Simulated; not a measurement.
# Simulated STM of W(100)-(2x1)-Ag surface alloy, part 2 of 3

What would an STM show on W(100)-(2x1)-Ag surface alloy at several biases?

Plane-wave DFT, LDA, built-in PAW (the session's first sound run).

So far, work function, upper face (eV): step 2 (relaxing the slab) 4.44.

## Step 3: Images and spectra

This step: plane-wave DFT, LDA, built-in PAW; Tersoff-Hamann images.

In the Tersoff-Hamann model the current follows the density of the states between the Fermi level and the bias, at the tip's place. That density is a faint tail, so the mesh is dense, empty bands are added and converged tightly, and narrow windows give the spectrum.

Contents of input.yaml:

```yaml
crystal:
  lattice:
    - [6.32, 0.0, 0.0]
    - [0.0, 3.16, 0.0]
    - [0.0, 0.0, 23.62]
  atoms:
    - { symbol: W, position: [0.0, 0.0, 0.3598645216] }
    - { symbol: W, position: [0.5, 0.0, 0.3598645216] }
    - { symbol: W, position: [0.25, 0.5, 0.4267569856] }
    - { symbol: W, position: [0.75, 0.5, 0.4267569856] }
    - { symbol: W, position: [0.0, 0.0, 0.4902911685] }
    - { symbol: W, position: [0.5, 0.0, 0.4924397861] }
    - { symbol: W, position: [0.2439177849, 0.5, 0.558190765] }
    - { symbol: W, position: [0.7560822151, 0.5, 0.558190765] }
    - { symbol: W, position: [0.0, 0.0, 0.6142168205] }
    - { symbol: Ag, position: [0.5, 0.0, 0.6276882921] }
kpoints:
  mp_grid: { grid: [10, 20, 1] }
hamiltonian:
  xc: lda
scf:
  occupations: { method: fermi_dirac, width: 0.05 }
  convergence: { dr2_threshold: 1.0e-09 }
  n_extra_bands: 22
efield:
  axis: 3
  dipole_correction: true
  ramp_position: 0.97
  ramp_width: 0.06
output:
  band_densities:
    - { e_range: [-0.1, 0] }
    - { e_range: [-0.5, 0] }
    - { e_range: [-1.0, 0] }
    - { e_range: [0, 0.1] }
    - { e_range: [0, 0.5] }
    - { e_range: [0, 1.0] }
    - { e_range: [-2.0, -1.8] }
    - { e_range: [-1.8, -1.6] }
    - { e_range: [-1.6, -1.4] }
    - { e_range: [-1.4, -1.2] }
    - { e_range: [-1.2, -1.0] }
    - { e_range: [-1.0, -0.8] }
    - { e_range: [-0.8, -0.6] }
    - { e_range: [-0.6, -0.4] }
    - { e_range: [-0.4, -0.2] }
    - { e_range: [-0.2, 0.0] }
    - { e_range: [0.0, 0.2] }
    - { e_range: [0.2, 0.4] }
    - { e_range: [0.4, 0.6] }
    - { e_range: [0.6, 0.8] }
    - { e_range: [0.8, 1.0] }
    - { e_range: [1.0, 1.2] }
    - { e_range: [1.2, 1.4] }
    - { e_range: [1.4, 1.6] }
    - { e_range: [1.6, 1.8] }
    - { e_range: [1.8, 2.0] }
  band_residual_tolerance: 0.0001
  dos: { projected: true, e_range: [-5, 4] }
  write_potential: true
  write_density: true
  volumetric_format: npy
```

Launch:

```
> dft run input.yaml --threads 4 --pin off --max-ram 6144MiB --backend cpu --events-out ev --progress --plain --runs-dir out
```

Numbers of over 12 decimals in the logs are rounded to 6 here.

Log:

```text
[...]
Crystal: 10 atoms, lattice volume = 471.720 Å³
Basis set: ecut = 420 eV, 9217 PW (Γ)
Bands: 95, of which v1, the nominal top of the filled ones, is band 73 counted from 1 (72 counted from 0)
Symmetry: 4 space group operations
[...]
k-points: 66 of 200
[...]
SCF iter   1: F=—  HF=-98616.354519 eV  |F-HF|=—  |Δ(HF+E_count)|=         —  Δρ=9.72e-3  dr2=3.67e0  ethr=1.77e-3  p=-0.008 e·Å  D=-3.11e-3 V/Å  ΔV_dip=0.07 eV  dr2_dipole=4.64e-1  V_vac-E_F(+/−)=4.91/4.84 eV  ⟨swp⟩=8.5  Hψ=29512  notcnv=0  defer=290
[...]
SCF iter  12: F=-98616.136818 eV  HF=-98616.136818 eV  |F-HF|=1.60e-10  |Δ(HF+E_count)|=   1.03e-9  Δρ=1.77e-7  dr2=2.78e-10  ethr=1.00e-12  p=0.008 e·Å  D=2.95e-3 V/Å  ΔV_dip=-0.07 eV  dr2_dipole=7.64e-11  V_vac-E_F(+/−)=4.45/4.52 eV  ⟨swp⟩=17.6  Hψ=24131  notcnv=0
SCF 1 converged in 12 iterations: F = -98616.136818 eV  dr2 = 2.78e-10
[...]
SCF converged after 12 iterations
Free energy (F): -98616.136818 eV
[...]
Internal energy: -98616.061230 eV  (E = F + TS)
E sigma→0 (E₀):  -98616.099024 eV
Entropy (-TS):   -0.075588 eV (-7.559 meV/atom)
Fermi energy:    4.418944 eV
Dipole field:    D = 0.002941 V/Å  (p = 0.007666 e·Å, saw-weighted, corrected)
Work function:   Φ+ = 4.4509 eV   Φ− = 4.5204 eV
[...]
--- Band table (eV; the first three rows and the last of 66) ---
  k-point 0: bands = [... 69 lower, 3.9376, 3.9518, 4.1605, 4.1820, 4.4243, 4.7132, 5.1524, 5.2003, ... 18 higher]
  k-point 1: bands = [... 69 lower, 3.8995, 4.1021, 4.1902, 4.2076, 4.5089, 4.7008, 4.9691, 5.2922, ... 18 higher]
  k-point 2: bands = [... 69 lower, 3.8416, 4.0416, 4.2988, 4.3143, 4.4431, 4.7987, 4.9461, 5.0234, ... 18 higher]
  k-point 65: bands = [... 69 lower, 3.8991, 4.1471, 4.1488, 4.6120, 5.1828, 5.2317, 5.5859, 5.5899, ... 18 higher]
--- Band densities, each state counted as filled ---
  window                                       electrons  max residual (eV)  cut levels
  e_range: [-0.1, 0]                            0.960000             4.3e-6           0
  e_range: [-0.5, 0]                            5.890000             4.3e-6           0
  e_range: [-1, 0]                              9.780000             4.3e-6           0
  e_range: [0, 0.1]                             0.760000             1.2e-5           0
  e_range: [0, 0.5]                             3.700000             4.6e-5           0
  e_range: [0, 1]                               8.430000             4.6e-5           0
  e_range: [-2, -1.8]                           2.360000             2.5e-6           0
  e_range: [-1.8, -1.6]                         2.340000             2.8e-6           0
  e_range: [-1.6, -1.4]                         1.860000             3.0e-6           0
  e_range: [-1.4, -1.2]                         1.760000             2.6e-6           0
  e_range: [-1.2, -1]                           1.710000             2.7e-6           0
  e_range: [-1, -0.8]                           1.620000             3.0e-6           0
  e_range: [-0.8, -0.6]                         1.640000             2.9e-6           0
  e_range: [-0.6, -0.4]                         1.770000             3.0e-6           0
  e_range: [-0.4, -0.2]                         2.560000             3.0e-6           0
  e_range: [-0.2, 0]                            2.190000             4.3e-6           0
  e_range: [0, 0.2]                             1.630000             3.3e-5           0
  e_range: [0.2, 0.4]                           1.390000             3.8e-5           0
  e_range: [0.4, 0.6]                           1.360000             4.6e-5           0
  e_range: [0.6, 0.8]                           1.820000             3.7e-5           0
  e_range: [0.8, 1]                             2.230000             4.6e-5           0
  e_range: [1, 1.2]                             1.760000             3.3e-5           0
  e_range: [1.2, 1.4]                           2.190000             3.3e-5           0
  e_range: [1.4, 1.6]                           2.230000             3.2e-5           0
  e_range: [1.6, 1.8]                           2.610000             3.3e-5           0
  e_range: [1.8, 2]                             2.450000             3.5e-5           0
```

It took 84 s on 4 threads of Intel Xeon at 2.60GHz (Ice Lake), shared host; peak memory 3.3 GiB; 5.5 min of CPU time.

In the SCF lines HF is the Harris–Foulkes energy and dr2 the Hartree energy of the density residual, in eV; the loop may stop once dr2 is under the threshold and the program's other checks hold. Hψ counts applications of the Hamiltonian.

This step gave:

| Property | Result |
| --- | --- |
| energy at zero smearing | -98616.0990 eV |
| work function, upper face | 4.451 eV |
| work function, lower face | 4.520 eV |
| dipole along the normal | 0.007666 e·Å |
| decay constant at -0.1 V | 1.242 Å⁻¹ |
| decay constant at -0.5 V | 1.160 Å⁻¹ |
| decay constant at -1 V | 1.174 Å⁻¹ |
| decay constant at +0.1 V | 1.190 Å⁻¹ |
| decay constant at +0.5 V | 1.079 Å⁻¹ |
| decay constant at +1 V | 1.037 Å⁻¹ |
| step between the vacuum levels | -0.06945 eV |

Tip height over the top atom over a1 and a2. Constant current at the density 1.051e-05 e/Å^3, sample bias -0.1 V.

Values in Å, 12 rows by 16 columns, each cell a mean:
```
3.01 3.00 2.98 2.96 2.97 2.99 3.03 3.06 3.06 3.04 3.01 2.97 2.96 2.97 2.99 3.01
3.03 3.02 2.99 2.96 2.96 2.99 3.02 3.05 3.05 3.03 3.00 2.97 2.96 2.98 3.01 3.02
3.05 3.03 3.00 2.97 2.96 2.97 3.00 3.03 3.03 3.01 2.98 2.96 2.96 2.99 3.02 3.04
3.07 3.05 3.01 2.97 2.95 2.96 2.98 3.00 3.01 2.99 2.96 2.95 2.96 3.00 3.04 3.06
3.08 3.06 3.02 2.98 2.94 2.94 2.96 2.98 2.99 2.97 2.95 2.94 2.96 3.00 3.05 3.08
3.09 3.07 3.03 2.98 2.94 2.93 2.95 2.97 2.98 2.96 2.94 2.93 2.96 3.01 3.06 3.08
3.08 3.07 3.02 2.98 2.94 2.94 2.95 2.98 2.98 2.96 2.94 2.94 2.96 3.01 3.06 3.08
3.07 3.06 3.02 2.97 2.95 2.95 2.97 2.99 3.00 2.98 2.95 2.94 2.96 3.00 3.05 3.07
3.06 3.04 3.01 2.97 2.95 2.96 2.99 3.01 3.02 3.00 2.97 2.95 2.96 2.99 3.03 3.05
3.04 3.02 2.99 2.97 2.96 2.98 3.01 3.04 3.04 3.02 2.99 2.96 2.96 2.98 3.02 3.03
3.02 3.01 2.98 2.96 2.96 2.99 3.02 3.05 3.06 3.04 3.00 2.97 2.96 2.97 3.00 3.02
3.01 3.00 2.98 2.96 2.97 3.00 3.03 3.06 3.06 3.04 3.01 2.97 2.96 2.97 2.99 3.01
```
Columns: a1 from 0 to 0.978; rows upwards: a2 from 0 to 0.958.

Tip height over the top atom over a1 and a2. Constant current at the density 1.759e-04 e/Å^3, sample bias -0.5 V.

Ten even steps from '0' (2.81 Å) to '9' (3.17 Å):
```
00001346789999875421000
00011346789999875421000
00012346789999875421000
00012346789999865421000
00012346789999865421100
11112346789998865421111
11112346789998765422111
11112346789998765422111
11112345788998765422111
11122345788998765422111
11122345788998765432111
11122345788998765432111
11122345788998765432111
11122345788998765422111
11112345788998765422111
11112346789998765422111
11112346789998765422111
11112346789998865421111
00012346789999865421100
00012346789999865421000
00012346789999875421000
00011346789999875421000
00001346789999875421000
00001346789999875421000
```
Columns: a1 from 0 to 0.978; rows upwards: a2 from 0 to 0.958.

Tip height over the top atom over a1 and a2. Constant current at the density 5.540e-06 e/Å^3, sample bias -0.5 V.

Ten even steps from '0' (4.33 Å) to '9' (4.62 Å):
```
00013457899999876532100
00013457899999876532100
00013457899999876532100
00123467899999876532100
00123467899999876532100
00123467899999876542100
00123467899999876542110
00123467899999876542110
01123467899999876542110
01123467899999876542210
01123467899999876543210
01123467899999876543210
01123467899999876543210
01123467899999876542210
01123467899999876542110
00123467899999876542110
00123467899999876542110
00123467899999876542100
00123467899999876532100
00123467899999876532100
00013457899999876532100
00013457899999876532100
00013457899999876532100
00013457899999876532100
```
Columns: a1 from 0 to 0.978; rows upwards: a2 from 0 to 0.958.

Tip height over the top atom over a1 and a2. Constant current at the density 3.472e-04 e/Å^3, sample bias -1 V.

Ten even steps from '0' (2.87 Å) to '9' (3.15 Å):
```
00001245789999864310000
00001245789999864310000
00001235789999764310000
00001235789998764310000
00001235689998764311000
00001235688998764311000
00011235678998764311000
00011235678988754311100
11111235678888754311111
11111235678888754311111
11111234678887654211111
11111234678887654211111
11111234678887654211111
11111235678888754311111
11111235678888754311111
00011235678988754311100
00011235678998764311000
00001235688998764311000
00001235689998764311000
00001235789998764310000
00001235789999764310000
00001245789999864310000
00001245789999864310000
00001245789999864310000
```
Columns: a1 from 0 to 0.978; rows upwards: a2 from 0 to 0.958.

Density over a1 and a2. Constant height 4.5 Å over the top atom, sample bias +0.1 V.

Ten even steps from '_' (3.98 × 1e-7 e/Å³) to '@' (6.06 × 1e-7 e/Å³):
```
======------::::::::::::::::::::::::------====
======------::::::::::::::::::::::::----======
++++====----::::::..........::::::::--======++
++++++====--::::..............::::----==++++++
****++++==--::::..............::::----==++****
##****++==--::::................::--==++****##
######**++==--::....______......::--==++**####
%%%%##**++==--::..__________....::--==**##%%%%
@@%%%%##++==--::..__________....::--++**##%%@@
@@@@%%##++==--::..____________..::--++**%%@@@@
@@@@%%##**==--::..____________..::--++**%%@@@@
@@@@%%##**==--::..____________..::--++**%%@@@@
@@@@%%##**==--::..____________..::--++**%%@@@@
@@@@%%##++==--::..____________..::--++**%%@@@@
@@%%%%##++==--::..__________....::--++**##%%@@
%%%%##**++==--::..__________....::--==**##%%%%
######**++==--::....______......::--==++**####
##****++==--::::................::--==++****##
****++++==--::::..............::::----==++****
++++++====--::::..............::::----==++++++
++++====----::::::..........::::::::--======++
======------::::::::::::::::::::::::----======
======------::::::::::::::::::::::::------====
======----::::::::::::::::::::::::::------====
```
Columns: a1 from 0 to 0.978; rows upwards: a2 from 0 to 0.958.

Table of local density of states 4 A over the top atom by energy, zero at the Fermi level; values in e/(Å³ eV):

```
energy (eV)  mean over the cell  over Ag (atom 10)  over W (atom 9)
      -1.90              3.6e-6             2.5e-6           4.5e-6
      -1.70              5.7e-6             2.1e-6           9.3e-6
      -1.50              9.6e-6             8.1e-6           1.2e-5
      -1.30              1.7e-5             1.8e-5           1.8e-5
      -1.10              1.5e-5             1.6e-5           1.1e-5
      -0.90              5.2e-5             5.7e-5           5.1e-5
      -0.70              2.4e-5             3.7e-5           1.2e-5
      -0.50              2.3e-5             3.1e-5           1.6e-5
      -0.30              5.1e-5             7.1e-5           3.3e-5
      -0.10              2.1e-5             2.8e-5           1.5e-5
      -0.05              9.0e-6             9.9e-6           8.9e-6
       0.05              1.6e-5             1.5e-5           1.6e-5
       0.10              1.7e-5             1.1e-5           2.1e-5
       0.30              7.8e-5             5.7e-5           1.1e-4
       0.50              9.7e-5             4.7e-5           1.6e-4
       0.70              1.4e-4             5.7e-5           2.4e-4
       0.90              2.7e-4             1.1e-4           4.9e-4
       1.10              4.4e-5             2.9e-5           9.1e-5
       1.30              6.5e-5             3.9e-5           1.2e-4
       1.50              7.8e-5             6.1e-5           1.3e-4
       1.70              1.5e-4             1.0e-4           2.4e-4
       1.90              1.0e-4             1.2e-4           1.1e-4
```

States from 0 to 0.5 eV. Planar mean of the window's density against height over the top atom:

| height over the top atom (Å) | planar mean of the window's density (e/Å³) |
| --- | --- |
| 1.50 | 0.00460 |
| 1.75 | 0.00299 |
| 2.00 | 0.00189 |
| 2.25 | 0.00118 |
| 2.50 | 7.2e-4 |
| 2.75 | 4.4e-4 |
| 3.00 | 2.6e-4 |
| 3.25 | 1.5e-4 |
| 3.50 | 9.1e-5 |
| 3.75 | 5.3e-5 |
| 4.00 | 3.1e-5 |
| 4.25 | 1.8e-5 |
| 4.50 | 1.0e-5 |
| 4.75 | 6.1e-6 |
| 5.00 | 3.5e-6 |
| 5.25 | 2.0e-6 |
| 5.50 | 1.2e-6 |
| 5.75 | 6.6e-7 |
| 6.00 | 3.8e-7 |
| 6.25 | 2.2e-7 |
| 6.50 | 1.3e-7 |
| 6.75 | 7.2e-8 |
| 7.00 | 4.1e-8 |

Projected DOS per atom over height of the atomic layer and energy from the Fermi level. Layers: W2 W2 W2 W2 AgW from below.

Ten even steps from '0' (0.32 states/eV) to '9' (3.78 states/eV), each cell a mean:
```
14231
13321
11321
12220
43220
31110
20112
20001
30000
70010
40010
10011
21111
31211
22111
22111
24332
01222
02112
12112
12119
01219
```
Columns: height of the atomic layer (Å) from 8.5 to 14.7; rows upwards: energy from the Fermi level (eV) from -4.97 to 3.5.

Band density in the ca plane at fractional y = 0.000, with atoms of W and Ag within 0.2 Å of it.

Ten steps, logarithmic in the rise over the least value, from '0' (0.00 × 1e-2 Å⁻³) to '9' (3.68 × 1e-2 Å⁻³), each cell a mean:
```
34589998532466664213566642110000000000000000
34689998532465554223566532100000000000000000
35678776422454432224454432100000000000000000
34667643222344432234443322100000000000000000
34667643322344444344433322100000000000000000
35677765432345555443322332110000000000000000
35689898532356665432135543210000000000000000
34679898533466676421257753210000000000000000
34578887533576676321267753210000000000000000
35689998532466665432146643210000000000000000
35678887532355555443223332110000000000000000
35677654322345544444333322100000000000000000
34666643223344433334443322100000000000000000
34677655322444332234444322100000000000000000
35688887522455443224555432100000000000000000
34689998532466664213566642110000000000000000
23578997422455664213566532110000000000000000
```
Columns run along c (16.0 Å, from fractional 0.28 to 0.96 of the cell), rows up along a (6.3 Å). Atoms in or near the plane, at fractional coordinates: W at (0.36, 0.00), W at (0.36, 0.50), W at (0.49, 0.00), W at (0.49, 0.50), W at (0.61, 0.00), Ag at (0.63, 0.50).

Band density in the ca plane at fractional y = 0.000, with atoms of W and Ag within 0.2 Å of it.

Ten steps, logarithmic in the rise over the least value, from '0' (0.00 Å⁻³) to '9' (0.20 Å⁻³), each cell a mean:
```
34689998643567665324667753210000000000000000
35689998643466564224666643210000000000000000
34678776433344443235554432210000000000000000
34567653223333333245554332210000000000000000
34567654323334333445444333211000000000000000
34678876533344444444333444321000000000000000
35689998643456555543246654321000000000000000
35689998643576666531378865431000000000000000
35678998643576666531479865431000000000000000
35689998643466666542267765421000000000000000
35688887533345555543224544321000000000000000
34677765433334444444433443221000000000000000
34567653223333333345544333211000000000000000
34677765333343343235554332210000000000000000
35689887533455454224555543210000000000000000
34689998643577665324667753210000000000000000
34679998643566665334666653210000000000000000
```
Columns run along c (16.0 Å, from fractional 0.28 to 0.96 of the cell), rows up along a (6.3 Å). Atoms in or near the plane, at fractional coordinates: W at (0.36, 0.00), W at (0.36, 0.50), W at (0.49, 0.00), W at (0.49, 0.50), W at (0.61, 0.00), Ag at (0.63, 0.50).

Band density in the ca plane at fractional y = 0.000, with atoms of W and Ag within 0.2 Å of it.

Ten steps, logarithmic in the rise over the least value, from '0' (0.00 Å⁻³) to '9' (0.28 Å⁻³), each cell a mean:
```
35689999644577775446778764321000000000000000
35689998643576665335677754321000000000000000
34678776533455454335665543211000000000000000
34566654333444443345554433221000000000000000
34566654333344444455444443321000000000000000
34678776543344445554334554321000000000000000
35689998643456656553257765432100000000000000
35789999643577666642489876532100000000000000
35689998644577676642589976532100000000000000
35789999643466666653368866432100000000000000
35688887643345555554335655421100000000000000
34667765433344444555434444321000000000000000
34566654333444444445544443221000000000000000
34677765433444444345655443211000000000000000
35688887643466565335666653221000000000000000
35689999643577775445778764321000000000000000
35689998644576665446877765321000000000000000
```
Columns run along c (16.0 Å, from fractional 0.28 to 0.96 of the cell), rows up along a (6.3 Å). Atoms in or near the plane, at fractional coordinates: W at (0.36, 0.00), W at (0.36, 0.50), W at (0.49, 0.00), W at (0.49, 0.50), W at (0.61, 0.00), Ag at (0.63, 0.50).

By hand: a state at energy E under a flat barrier decays with κ = 0.512 √(barrier in eV) Å⁻¹. For the window at +0.1 V the mean barrier is 4.45 − (+0.05) = 4.40 eV, so κ = 1.07 Å⁻¹ for states at the zone centre; the fit gives 1.19 Å⁻¹. It is larger, as for states with momentum along the surface, which decay faster.

Over the biases and setpoints the corrugation runs from 0.055 to 0.97 Å.

[end of part 2 of 3]

[Logs are printed without paths, hosts, clocks, repeated set-up lines and the standing remarks that a program may print on its own settings, such as how far it seeks lower states.]

[Hosts, paths, dates, database ids (printed as entryN), source tags and the programs' standing remarks are cut or masked in the printed files.]
